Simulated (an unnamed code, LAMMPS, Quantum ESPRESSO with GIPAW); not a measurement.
# Al6Sr5O14: predicting 87Sr, 27Al and 17O parameters site by site

The model is an aluminate glass of 25 atoms, Al6Sr5O14, relaxed by DFT.

```xyz
25
Lattice="7.2057 0.3899 0.1692 0.3899 7.2009 -0.2236 0.1692 -0.2236 7.2727" Properties=species:S:1:pos:R:3 pbc="T T T"
Al    1.7874    5.7540    2.9256
Al    7.3874    3.6904    3.7462
Al    5.2261    6.3384    6.4622
Al    6.6686    0.9024    4.8642
Al    3.9409    4.3950    1.1541
Al    5.0492    6.0242    3.4907
Sr    5.9906    1.2004    1.5483
Sr    2.1945    6.1697    6.2341
Sr    2.5874    1.2182    2.1033
Sr    4.0213    3.2299    4.9646
Sr    0.2968    4.0622    0.5184
O     1.0993    6.2285    1.3544
O     6.3676    4.9738    3.1310
O     5.2488    0.5100    3.7939
O     3.5947    5.7792    2.4273
O     5.2975    5.1783    0.2670
O     4.4011    5.6191    5.0654
O     4.2557    2.9654    2.1348
O     2.7113    4.1391   -0.1178
O     3.7024    0.2941    7.3383
O     1.0996   -0.0390    4.2111
O     6.6647    2.6815    5.0478
O     0.4801    2.3105    2.1190
O     1.6905    4.2397    3.9301
O     6.7874    7.1968    6.1740
```

Atoms are numbered through the whole cell, in this order.

| atom | surroundings | further | mean bond (Å) | bridge angle (°) |
| --- | --- | --- | --- | --- |
| Al1 | Al[4] | next 4 Al (an anion bridges three) | 1.816 | 118 |
| Al2 | Al[4] | next 3 Al | 1.787 | 125 |
| Al3 | Al[4] | next 3 Al | 1.774 | 120 |
| Al4 | Al[4] | next 4 Al | 1.801 | 120 |
| Al5 | Al[4] | next 3 Al (an anion bridges three) | 1.815 | 123 |
| Al6 | Al[4] | next 5 Al (an anion bridges three) | 1.770 | 127 |
| Sr7 | Sr[6] | - | 2.599 | - |
| Sr8 | Sr[7] | - | 2.634 | - |
| Sr9 | Sr[6] | - | 2.619 | - |
| Sr10 | Sr[5] | - | 2.656 | - |
| Sr11 | Sr[5] | - | 2.488 | - |
| O12 | non-bridging Al-O | near 4 Sr | 1.780 | - |
| O13 | bridging Al-O-Al | near 1 Sr | 1.737 | 145 |
| O14 | bridging Al-O-Al | near 1 Sr | 1.805 | 119 |
| O15 | O on 3 (AlAlAl) | near 1 Sr | 1.869 | - |
| O16 | bridging Al-O-Al | near 1 Sr | 1.785 | 123 |
| O17 | bridging Al-O-Al | near 2 Sr | 1.762 | 116 |
| O18 | non-bridging Al-O | near 3 Sr | 1.762 | - |
| O19 | non-bridging Al-O | near 3 Sr | 1.787 | - |
| O20 | non-bridging Al-O | near 3 Sr | 1.746 | - |
| O21 | bridging Al-O-Al | near 2 Sr | 1.791 | 124 |
| O22 | bridging Al-O-Al | near 1 Sr | 1.794 | 119 |
| O23 | non-bridging Al-O | near 3 Sr | 1.787 | - |
| O24 | bridging Al-O-Al | near 2 Sr | 1.816 | 112 |
| O25 | bridging Al-O-Al | near 2 Sr | 1.803 | 120 |

Q: Estimate the NMR parameters of these atoms (PBE; GIPAW shieldings, PAW field gradients).

To turn shieldings into shifts, lines fitted to measured solids are used. 27Al: δ = (560.1 − σ) / 0.902, zero at aqueous Al3+, fitted to 7 measured sites in Al2O3, Al2PO4(OH)3, Al2SiO5, AlOOH, AlPO4 and Na2Al2B2O7, with a scatter of 4.0 ppm (standard error over the points kept). Those crystals were relaxed in atoms and cell by the unnamed code on the PAW set used for this model (soft_1). The σ that goes into the line is σ_iso plus the shape term of a spherical sample, 7.7 ppm here. Of the shifts, all of 27Al (fitted from 12.6 to 70.3 ppm) lie beyond the fitted range, where the error can exceed the scatter.

σ_iso holds no macroscopic shape term. C_Q is for 87Sr, 27Al and 17O.

| atom | σ_iso (ppm) | span (ppm) | δ_iso (ppm) | C_Q (MHz) | η_Q |
| --- | --- | --- | --- | --- | --- |
| Al1 | 474.4 | 81.1 | 86.4 | 10.39 | 0.94 |
| Al2 | 477.0 | 26.8 | 83.5 | -3.79 | 0.40 |
| Al3 | 469.2 | 23.0 | 92.2 | -3.84 | 0.74 |
| Al4 | 476.3 | 27.2 | 84.3 | 4.82 | 0.54 |
| Al5 | 477.2 | 71.2 | 83.4 | 10.88 | 0.78 |
| Al6 | 474.5 | 29.4 | 86.4 | -4.68 | 0.96 |
| Sr7 | 2734 | 194 | - | 58.7 | 0.52 |
| Sr8 | 2738 | 198 | - | 60.2 | 0.68 |
| Sr9 | 2737 | 271 | - | 81.9 | 0.66 |
| Sr10 | 2949 | 148 | - | -49.9 | 0.51 |
| Sr11 | 2702 | 407 | - | -92.2 | 0.54 |
| O12 | 33.8 | 101.2 | - | -2.48 | 0.65 |
| O13 | 171.1 | 40.8 | - | -2.35 | 0.62 |
| O14 | 152.3 | 88.9 | - | -2.75 | 0.32 |
| O15 | 177.7 | 31.2 | - | 3.36 | 0.29 |
| O16 | 133.2 | 124.6 | - | -2.82 | 0.36 |
| O17 | 128.2 | 65.6 | - | 1.55 | 0.55 |
| O18 | 47.2 | 82.2 | - | -1.89 | 0.97 |
| O19 | 37.6 | 116.4 | - | -2.02 | 0.29 |
| O20 | 32.0 | 116.0 | - | -1.36 | 0.16 |
| O21 | 165.3 | 50.2 | - | -2.32 | 0.94 |
| O22 | 192.3 | 25.6 | - | -2.16 | 0.38 |
| O23 | -22.8 | 127.7 | - | -2.24 | 0.23 |
| O24 | 165.1 | 56.4 | - | -2.26 | 0.91 |
| O25 | 160.0 | 36.6 | - | -2.17 | 0.69 |

The 87Sr classes overlap, and bond length explains only part of their spread (correlation with the shift (read from the shieldings) -0.61 over 5 atoms). Non-bridging oxygens have smaller couplings than bridging ones (mean P_Q 2.1 against 2.4 MHz). A cell this small, quenched at 50 K/ps, samples local units but gives no reliable shares of them. Strain and the lack of motion tend to raise the couplings of tetrahedral and modifier sites above measured ones. Non-bridging oxygen on aluminium is rare in real glasses unless modifiers are in large excess, and a fast quench makes more of it. In tests on four oxide crystals this set-up gave field gradients 4 to 9 % above those of a second PAW code at oxygen, and 6 % below at Al in corundum. Semilocal functionals place the empty d states of Sr too low, which deshields neighbouring O and F too much. The k mesh (2×2×2, shifted) is coarse and was not converged for this cell.

Measured cost of this study's runs, whether or not they are used above (PBE, Sr5Al6O14, 25 atoms, k-mesh 2×2×2), on shared hosts:

| program | run | cutoff | hardware | wall time |
| --- | --- | --- | --- | --- |
| unnamed code | SCF and fields at the nuclei | 420 eV | 4 threads of Arm Neoverse V1 | 10 s |

Each time is that of one step. Some steps read the files of earlier runs, which need not all be listed here.

[Logs are printed without paths, hosts, clocks, repeated set-up lines and the standing remarks that a program may print on its own settings, such as how far it seeks lower states.]

[Hosts, paths, dates, database ids (printed as entryN), source tags and the programs' standing remarks are cut or masked in the printed files.]

[Where a shifted k mesh is named, it is that of the shielding runs; field gradients and relaxations by the unnamed code can have run on the unshifted mesh.]

[This study's Quantum ESPRESSO runs used a patched development version (8.0dev).]
